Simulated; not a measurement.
# 1T-GeS2 bilayer (AA) in a perpendicular field, part 2 of 4

Aim: how the 1T-GeS2 bilayer (AA) screens a field along its normal, and what the field does to its bands. A positive field points along +c.

Plane-wave DFT, PBEsol-D3(BJ), built-in PAW (the session's first sound run).

So far. Step 2 (Relaxing the slab): The lattice constant a goes from 3.450 to 3.374 Å.

## 3. Atoms held, field 0

A sawtooth potential applies the field, turning back in the middle of the vacuum. With the dipole correction the typed value is the field outside the slab. The induced dipole is small, so the SCF threshold is tight.

The cell differs from the one that the last finished run ended in (c 44.178 → 26.299 Å).

Contents of input.yaml:

```yaml
crystal:
  lattice:
    - [3.3741769539, 0.0, 0.0]
    - [-1.6870884769, 2.9221229589, 0.0]
    - [0.0, 0.0, 26.2986146034]
  atoms:
    - { symbol: S, position: [0.6666666667, 0.3333333333, 0.3422233504] }
    - { symbol: Ge, position: [0.0, 0.0, 0.3951582477] }
    - { symbol: S, position: [0.3333333333, 0.6666666667, 0.4480504111] }
    - { symbol: S, position: [0.6666666667, 0.3333333333, 0.5519495889] }
    - { symbol: Ge, position: [0.0, 0.0, 0.6048417523] }
    - { symbol: S, position: [0.3333333333, 0.6666666667, 0.6577766496] }
kpoints:
  mp_grid: { grid: [18, 18, 1] }
  band_path:
    path: [[0, 0, 0], [0.5, 0, 0], [0.33333333, 0.33333333, 0], [0, 0, 0]]
    npoints: 16
hamiltonian:
  xc: pbesol
  dispersion: d3bj
scf:
  occupations: { method: fermi_dirac, width: 0.02585 }
  convergence: { dr2_threshold: 1.0e-10 }
efield:
  axis: 3
  dipole_correction: true
  ramp_position: 0.97
  ramp_width: 0.06
  amplitude: 0
output:
  dos: { projected: true, e_range: [-6, 5] }
  bader: true
  write_potential: true
  write_density: true
  volumetric_format: npy
  elf: true
```

The run is started by

```console
$ dft run input.yaml --threads 4 --pin off --max-ram 6144MiB --backend cpu --events-out ev --progress --plain --runs-dir out
```

Numbers of over 12 decimals in the logs are rounded to 6 here.

The program printed:

```text
[...]
Crystal: 6 atoms, lattice volume = 259.298 Å³
Basis set: ecut = 420 eV, 5103 PW (Γ)
Bands: 32, of which v1, the nominal top of the filled ones, is band 26 counted from 1 (25 counted from 0)
Symmetry: 6 space group operations
k-points: 37 of 324 (time reversal used)
[...]
SCF iter   1: F=—  HF=-12049.498261 eV  |F-HF|=—  |Δ(HF+E_count)|=         —  Δρ=2.81e-3  dr2=3.99e-2  ethr=1.77e-3  p=0.000 e·Å  D=1.79e-14 V/Å  ΔV_dip=-0.00 eV  dr2_dipole=5.41e-8  V_vac-E_F(+/−)=5.92/5.92 eV  ⟨swp⟩=11.4  Hψ=7090  notcnv=0
efield: sawtooth ramp at fractional position 0.9700 (set: `efield.ramp_position`, or a place that a band, a saddle search or an elastic batch's reference lends), width 0.0600; the density the first Hamiltonian is built on has a dipole p = 0.000 e·Å; the dipole correction subtracts the counter field D = 1.79e-14 V/Å, which shifts the + side's vacuum level by -0.00 eV against the − side's; the planar-averaged density in the ramp window peaks in size at 1.2e-5 e/Å³
[...]
SCF iter   2: F=—  HF=-12049.510889 eV  |F-HF|=—  |Δ(HF+E_count)|=   1.26e-2  Δρ=2.71e-3  dr2=1.97e-1  ethr=7.68e-5  p=0.000 e·Å  D=1.37e-4 V/Å  ΔV_dip=-0.00 eV  dr2_dipole=1.33e-6  V_vac-E_F(+/−)=6.21/6.22 eV  ⟨swp⟩=4.5  Hψ=2562  notcnv=0  defer=58
[...]
SCF iter  14: F=-12049.490708 eV  HF=-12049.490708 eV  |F-HF|=1.09e-11  |Δ(HF+E_count)|=  2.00e-11  Δρ=2.88e-8  dr2=4.81e-12  ethr=1.00e-12  p=0.000 e·Å  D=4.37e-8 V/Å  ΔV_dip=-0.00 eV  dr2_dipole=1.96e-15  V_vac-E_F(+/−)=5.97/5.97 eV  ⟨swp⟩=1.0  Hψ=2527  notcnv=0
SCF 1 converged in 14 iterations: F = -12049.490708 eV  dr2 = 4.81e-12
[...]
NSCF: frozen V_eff on 49 k-points
efield: sawtooth ramp at fractional position 0.9700 (kept from the solve that this one continues, or follows in the run), width 0.0600; the density the first Hamiltonian is built on has a dipole p = 0.000 e·Å; the dipole correction subtracts the counter field D = 4.37e-8 V/Å, which shifts the + side's vacuum level by -0.00 eV against the − side's; the planar-averaged density in the ramp window peaks in size at 8.2e-6 e/Å³
[...]
SCF converged after 14 iterations
Free energy (F): -12049.490708 eV
[...]
Internal energy: -12049.490708 eV  (E = F + TS)
E sigma→0 (E₀):  -12049.490708 eV
Entropy (-TS):   -0.000000 eV (-0.000 meV/atom)
Fermi energy:    -0.117058 eV
Dipole field:    D = -0.000000 V/Å  (p = -0.000000 e·Å, saw-weighted, corrected)
Work function:   Φ+ = 5.9707 eV   Φ− = 5.9706 eV
Levels:          The Fermi level and band energies are counted from a zero that moves with the ramp; work functions are not
[...]
--- Band table (eV; the first three rows and the last of 37) ---
  k-point 0: bands = [... 22 lower, -0.7187, -0.7187, -0.6332, -0.6332, 1.8736, 2.5096, 3.5587, 3.6047, ... 2 higher]
  k-point 1: bands = [... 22 lower, -0.8467, -0.7694, -0.6209, -0.5291, 2.1276, 2.5870, 3.7952, 3.8442, ... 2 higher]
  k-point 2: bands = [... 22 lower, -1.3071, -0.8996, -0.5510, -0.4312, 2.4387, 2.5758, 4.0520, 4.2316, ... 2 higher]
  k-point 36: bands = [... 22 lower, -2.0402, -2.0402, -1.2447, -1.2447, 1.1489, 1.9641, 5.0675, 5.0675, ... 2 higher]
--- Bader charges: 6 sites ---
  site symbol  charge [e]  shift [e]
     0      S     -0.6638     0.0001
     1     Ge      1.3219     0.0001
     2      S     -0.6581     0.0001
     3      S     -0.6581     0.0001
     4     Ge      1.3219     0.0001
     5      S     -0.6638     0.0001
  estimated error of the sums over rays = 5.8e-4 e
```

Run time: 23 s. Hardware: 4 threads of Arm Neoverse V2, shared host; peak memory 0.75 GiB; 91 s of CPU time.

This step gave:

```yaml
dipole_along_the_normal: -1.23e-8 e·Å
gap_along_the_path: 0.5762 eV
smallest_direct_gap_along_the_path: 1.024 eV
ionisation_energy_upper_face: 6.272 eV
electron_affinity_upper_face: 5.696 eV
gap_the_smaller_of_path_and_mesh: 0.5762 eV
```

Running mean over a fixed 2.8 Å (it still follows the layers) of the planar mean; the ramp of the sawtooth is left out. Electron's electrostatic potential energy less the Fermi level against z:

```
z (Å)  electron's electrostatic potential energy less the Fermi level (eV)
  3.5                                                                 5.97
  4.0                                                                 5.97
  4.5                                                                 5.97
  5.0                                                                 5.97
  5.5                                                                 5.96
  6.0                                                                 5.94
  6.5                                                                 5.81
  7.0                                                                 5.19
  7.5                                                                 3.37
  8.0                                                                 1.09
  8.5                                                                -1.12
  9.0                                                                -3.59
  9.5                                                                -5.87
 10.0                                                                -6.94
 10.5                                                                -7.10
 11.0                                                                -6.65
 11.5                                                                -5.02
 12.0                                                                -2.63
 12.5                                                               -0.919
 13.0                                                               -0.433
 13.5                                                               -0.534
 14.0                                                                -1.44
 14.5                                                                -3.60
 15.0                                                                -5.83
 15.5                                                                -6.94
 16.0                                                                -7.09
 16.5                                                                -6.67
 17.0                                                                -5.05
 17.5                                                                -2.55
 18.0                                                               -0.234
 18.5                                                                 2.01
 19.0                                                                 4.22
 19.5                                                                 5.55
 20.0                                                                 5.89
 20.5                                                                 5.95
 21.0                                                                 5.97
 21.5                                                                 5.97
 22.0                                                                 5.97
 22.5                                                                 5.97
 23.0                                                                 5.97
```

The density of states has structure finer than the step of the table below, so its rows give means over 0.25 eV, whole bins alone (the curve runs from -6 to 2.27 eV). Peaks (eV: height): -5.390: 4.77, -2.880: 6.22, -1.640: 11.1, -1.290: 9.17, -1.010: 14.9, -0.650: 5.67, -0.510: 7.85.

The density of states by energy, zero at the Fermi level of the run, which the smearing sets inside the gap; means over each step:

```
energy (eV)  density of states (states/eV a cell)
      -5.75                                  2.65
      -5.50                                  3.16
      -5.25                                  2.33
      -5.00                                  1.78
      -4.75                                  2.01
      -4.50                                  2.45
      -4.25                                  2.80
      -4.00                                  2.92
      -3.75                                  3.74
      -3.50                                  4.04
      -3.25                                  3.78
      -3.00                                  3.69
      -2.75                                  2.92
      -2.50                                  2.31
      -2.25                                  3.06
      -2.00                                  2.80
      -1.75                                  6.47
      -1.50                                  3.13
      -1.25                                  5.29
      -1.00                                  9.02
      -0.75                                  4.72
      -0.50                                  4.11
      -0.25                                 0.233
       0.00                                     0
       0.25                                0.0974
       0.50                                 0.660
       0.75                                  1.13
       1.00                                  1.27
       1.25                                  1.88
       1.50                                  2.48
       1.75                                  1.94
       2.00                                  2.64
```

Projected DOS per atom over height of the atomic layer and energy from the Fermi level. Layers: S Ge S S Ge S from below.

Ten even steps from '_' (0.00 states/eV) to '@' (1.85 states/eV), each cell a mean:
```
..::....::..
............
..::....::..
__..____..__
____________
____________
____________
==__====__==
@@__@@@@__@@
++__++++__++
##..++++..##
--__----__--
--..::::..--
--..----..--
--::----::--
--::====::--
::::----::::
::..::::..::
....::::....
............
::::::::::::
::::::::::::
```
Columns: height of the atomic layer (Å) from 9 to 17.3 (not evenly spaced); rows upwards: energy from the Fermi level (eV) from -5.96 to 2.23.

Electronic bands along the path, in eV, zero at the Fermi level of the run, which the smearing sets inside the gap:

```
  point  band 23  band 24  band 25  band 26  band 27  band 28  band 29  band 30
      Γ    -0.60    -0.60    -0.52    -0.52     1.99     2.63     3.68     3.72
halfway    -1.80    -0.83    -0.62    -0.42     1.50     1.90     4.69     4.86
      M    -1.70    -1.31    -1.00    -0.75     0.27     0.51     4.20     4.37
halfway    -1.87    -1.71    -1.32    -1.03     1.36     1.49     5.14     5.27
      K    -1.92    -1.92    -1.13    -1.13     1.27     2.08     5.18     5.18
halfway    -1.76    -1.64    -1.16    -0.57     2.22     2.28     4.88     4.90
      Γ    -0.60    -0.60    -0.52    -0.52     1.99     2.63     3.68     3.72
```

ELF in the ca plane at fractional y = 0.000, with atoms of Ge within 0.2 Å of it. It is the smooth field of the valence electrons, not physical close to the nuclei.

Ten even steps from '0' (0.00) to '9' (0.78), each cell a mean:
```
00000000000000000000133101332000000133100332
00000000000000000123454323454310012355433454
00000000000000002467876434678741036787534678
00000000000000014799997423689972159997423689
00000000000000014799997323699972169997422689
00000000000000013578987434689861148887533689
00000000000000001235665434566530024566434566
00000000000000000001244212442100001234311343
00000000000000000000133000331000000123100232
```
Columns run along c (16.0 Å, from fractional 0.06 to 0.67 of the cell), rows up along a (3.4 Å). Atoms in or near the plane, at fractional coordinates: Ge at (0.40, 0.00), Ge at (0.60, 0.00).

Valence density in the ca plane at fractional y = 0.000, with atoms of Ge within 0.2 Å of it. It is the smooth field of the valence electrons, not physical close to the nuclei.

Values in e/Å³, 5 rows by 16 columns, each cell a mean:
```
 0  0  0  0  0  0  0  0  5  3  0  0  0  1  8  0
 0  0  0  0  0  0  0  0  0  0  0  0  0  0  0  0
 0  0  0  0  0  0  0  0  0  0  0  0  0  0  0  0
 0  0  0  0  0  0  0  0  1  0  0  0  0  0  1  0
 0  0  0  0  0  0  0  0 11  7  0  0  0  1 16  0
```
Columns run along c (16.0 Å, from fractional 0.06 to 0.67 of the cell), rows up along a (3.4 Å). Atoms in or near the plane, at fractional coordinates: Ge at (0.40, 0.00), Ge at (0.60, 0.00).

Electrostatic potential energy in the ca plane at fractional y = 0.000, with atoms of Ge within 0.2 Å of it. With pseudopotentials it is smooth inside the atoms' cores, unlike the true potential.

Ten even steps from '0' (-37 eV) to '9' (6 eV), each cell a mean:
```
99999999999999999999973000279999999984000268
99999999999999999999986312589999999987312578
99999999999999999999888767888899999888767788
99999999999999999998778888887899998778888887
99999999999999999998778888877899998778888887
99999999999999999998888888888899998888888888
99999999999999999999887545788999999987544688
99999999999999999999984101479999999985100378
99999999999999999999972000278999999984000168
```
Columns run along c (16.0 Å, from fractional 0.06 to 0.67 of the cell; values clipped at the 3rd and 97th percentile), rows up along a (3.4 Å). Atoms in or near the plane, at fractional coordinates: Ge at (0.40, 0.00), Ge at (0.60, 0.00).

The gap is 0.58 eV, with the valence edge 6.27 eV and the conduction edge 5.70 eV under the upper vacuum level.

## 4. Single point, field 0.03 V/Å

Changes to input.yaml since step 3:

```diff
@@ -28,6 +28,4 @@
   ramp_width: 0.06
-  amplitude: 0
+  amplitude: 0.03
 output:
-  dos: { projected: true, e_range: [-6, 5] }
-  bader: true
   write_potential: true
@@ -35,2 +33 @@
   volumetric_format: npy
-  elf: true
```

The program printed:

```text
[...]
Crystal: 6 atoms, lattice volume = 259.298 Å³
Basis set: ecut = 420 eV, 5103 PW (Γ)
Bands: 32, of which v1, the nominal top of the filled ones, is band 26 counted from 1 (25 counted from 0)
Symmetry: 6 space group operations
k-points: 37 of 324 (time reversal used)
[...]
k-point 0: bands = [... 22 lower, -0.7196, -0.7196, -0.6323, -0.6323, 1.8734, 2.5097, 3.5571, 3.6062, ... 2 higher]
  k-point 1: bands = [... 22 lower, -0.8475, -0.7686, -0.6218, -0.5283, 2.1273, 2.5871, 3.7937, 3.8456, ... 2 higher]
  k-point 2: bands = [... 22 lower, -1.3067, -0.8995, -0.5517, -0.4306, 2.4381, 2.5763, 4.0514, 4.2320, ... 2 higher]
  k-point 36: bands = [... 22 lower, -2.0409, -2.0398, -1.2469, -1.2423, 1.1487, 1.9641, 5.0645, 5.0703, ... 2 higher]
[key lines of the parts left out:]
SCF converged after 15 iterations
Free energy (F): -12049.490946 eV
Fermi energy:    -0.116955 eV
Dipole field:    D = 0.011085 V/Å  (p = 0.015885 e·Å, saw-weighted, corrected)
```

Elapsed: 15 s, on 4 threads; peak memory 0.7 GiB; 60 s of CPU time.

The dipole is 0.0159 e·Å, and the gap 0.575 eV.

## 5. Single point, field -0.03 V/Å

Changes to input.yaml since step 4:

```diff
@@ -28,3 +28,3 @@
   ramp_width: 0.06
-  amplitude: 0.03
+  amplitude: -0.03
 output:
```

The program printed:

```text
[...]
Crystal: 6 atoms, lattice volume = 259.298 Å³
Basis set: ecut = 420 eV, 5103 PW (Γ)
Bands: 32, of which v1, the nominal top of the filled ones, is band 26 counted from 1 (25 counted from 0)
Symmetry: 6 space group operations
k-points: 37 of 324 (time reversal used)
[...]
k-point 0: bands = [... 22 lower, -0.7196, -0.7196, -0.6323, -0.6323, 1.8734, 2.5097, 3.5571, 3.6062, ... 2 higher]
  k-point 1: bands = [... 22 lower, -0.8475, -0.7686, -0.6218, -0.5283, 2.1273, 2.5871, 3.7937, 3.8456, ... 2 higher]
  k-point 2: bands = [... 22 lower, -1.3067, -0.8995, -0.5517, -0.4306, 2.4381, 2.5763, 4.0514, 4.2320, ... 2 higher]
  k-point 36: bands = [... 22 lower, -2.0409, -2.0398, -1.2469, -1.2423, 1.1487, 1.9641, 5.0645, 5.0703, ... 2 higher]
[key lines of the parts left out:]
SCF converged after 15 iterations
Free energy (F): -12049.490946 eV
Fermi energy:    -0.116956 eV
Dipole field:    D = -0.011084 V/Å  (p = -0.015883 e·Å, saw-weighted, corrected)
```

Elapsed: 15 s, on 4 threads; peak memory 0.7 GiB; 60 s of CPU time.

The dipole is -0.0159 e·Å, and the gap 0.575 eV.

## 6. Single point, field 0.15 V/Å

Changes to input.yaml since step 5:

```diff
@@ -28,3 +28,3 @@
   ramp_width: 0.06
-  amplitude: -0.03
+  amplitude: 0.15
 output:
```

The program printed:

```text
[...]
Crystal: 6 atoms, lattice volume = 259.298 Å³
Basis set: ecut = 420 eV, 5103 PW (Γ)
Bands: 32, of which v1, the nominal top of the filled ones, is band 26 counted from 1 (25 counted from 0)
Symmetry: 6 space group operations
k-points: 37 of 324 (time reversal used)
[...]
k-point 0: bands = [... 22 lower, -0.7366, -0.7366, -0.6158, -0.6158, 1.8692, 2.5119, 3.5328, 3.6293, ... 2 higher]
  k-point 1: bands = [... 22 lower, -0.8620, -0.7536, -0.6385, -0.5127, 2.1219, 2.5906, 3.7697, 3.8682, ... 2 higher]
  k-point 2: bands = [... 22 lower, -1.2969, -0.8989, -0.5655, -0.4180, 2.4249, 2.5878, 4.0372, 4.2421, ... 2 higher]
  k-point 36: bands = [... 22 lower, -2.0462, -2.0405, -1.2545, -1.2313, 1.1457, 1.9657, 5.0500, 5.0790, ... 2 higher]
[key lines of the parts left out:]
SCF converged after 18 iterations
Free energy (F): -12049.496665 eV
Fermi energy:    -0.114894 eV
Dipole field:    D = 0.055431 V/Å  (p = 0.079431 e·Å, saw-weighted, corrected)
```

Elapsed: 16 s, on 4 threads; peak memory 0.7 GiB.

The dipole is 0.0794 e·Å, and the gap 0.558 eV.

## 7. Single point, field 0.25 V/Å

Changes to input.yaml since step 6:

```diff
@@ -28,3 +28,3 @@
   ramp_width: 0.06
-  amplitude: 0.15
+  amplitude: 0.25
 output:
```

The program printed:

```text
[...]
Crystal: 6 atoms, lattice volume = 259.298 Å³
Basis set: ecut = 420 eV, 5103 PW (Γ)
Bands: 32, of which v1, the nominal top of the filled ones, is band 26 counted from 1 (25 counted from 0)
Symmetry: 6 space group operations
k-points: 37 of 324 (time reversal used)
[...]
k-point 0: bands = [... 22 lower, -0.7592, -0.7592, -0.5939, -0.5939, 1.8614, 2.5160, 3.5056, 3.6540, ... 2 higher]
  k-point 1: bands = [... 22 lower, -0.8811, -0.7335, -0.6616, -0.4916, 2.1121, 2.5967, 3.7425, 3.8928, ... 2 higher]
  k-point 2: bands = [... 22 lower, -1.2816, -0.8978, -0.5862, -0.3995, 2.4044, 2.6050, 4.0129, 4.2577, ... 2 higher]
  k-point 36: bands = [... 22 lower, -2.0537, -2.0441, -1.2591, -1.2205, 1.1401, 1.9686, 5.0352, 5.0833, ... 2 higher]
[key lines of the parts left out:]
SCF converged after 18 iterations
Free energy (F): -12049.507257 eV
Fermi energy:    -0.112427 eV
Dipole field:    D = 0.092405 V/Å  (p = 0.132414 e·Å, saw-weighted, corrected)
```

Run time: 16 s. Hardware: 4 threads; peak memory 0.71 GiB; 64 s of CPU time.

The dipole is 0.132 e·Å, and the gap 0.530 eV.

## 8. Single point, field -0.25 V/Å

Changes to input.yaml since step 7:

```diff
@@ -28,4 +28,6 @@
   ramp_width: 0.06
-  amplitude: 0.25
+  amplitude: -0.25
 output:
+  dos: { projected: true, e_range: [-6, 5] }
+  bader: true
   write_potential: true
@@ -33 +35,2 @@
   volumetric_format: npy
+  elf: true
```

The program printed:

```text
[...]
Crystal: 6 atoms, lattice volume = 259.298 Å³
Basis set: ecut = 420 eV, 5103 PW (Γ)
Bands: 32, of which v1, the nominal top of the filled ones, is band 26 counted from 1 (25 counted from 0)
Symmetry: 6 space group operations
k-points: 37 of 324 (time reversal used)
[...]
k-point 36: bands = [... 22 lower, -2.0537, -2.0441, -1.2591, -1.2205, 1.1401, 1.9686, 5.0352, 5.0833, ... 2 higher]
--- Bader charges: 6 sites ---
  site symbol  charge [e]  shift [e]
     0      S     -0.6511     0.0001
     1     Ge      1.3222     0.0001
     2      S     -0.6629     0.0001
     3      S     -0.6532     0.0001
     4     Ge      1.3214     0.0001
     5      S     -0.6764     0.0000
  estimated error of the sums over rays = 5.7e-4 e
[key lines of the parts left out:]
SCF converged after 18 iterations
Free energy (F): -12049.507257 eV
Fermi energy:    -0.112427 eV
Dipole field:    D = -0.092405 V/Å  (p = -0.132414 e·Å, saw-weighted, corrected)
```

Wall time 25 s (4 threads); peak memory 0.71 GiB.

The dipole is -0.132 e·Å, and the gap 0.530 eV.

(Part 2 of 4 ends here.)

[Logs are printed without paths, hosts, clocks, repeated set-up lines and the standing remarks that a program may print on its own settings, such as how far it seeks lower states.]

[Hosts, paths, dates, database ids (printed as entryN), source tags and the programs' standing remarks are cut or masked in the printed files.]

[Maps of the electrostatic potential energy from the program leave out the sawtooth potential of an applied field or a dipole correction, so their vacuum need not be flat; planar profiles and work functions include it.]
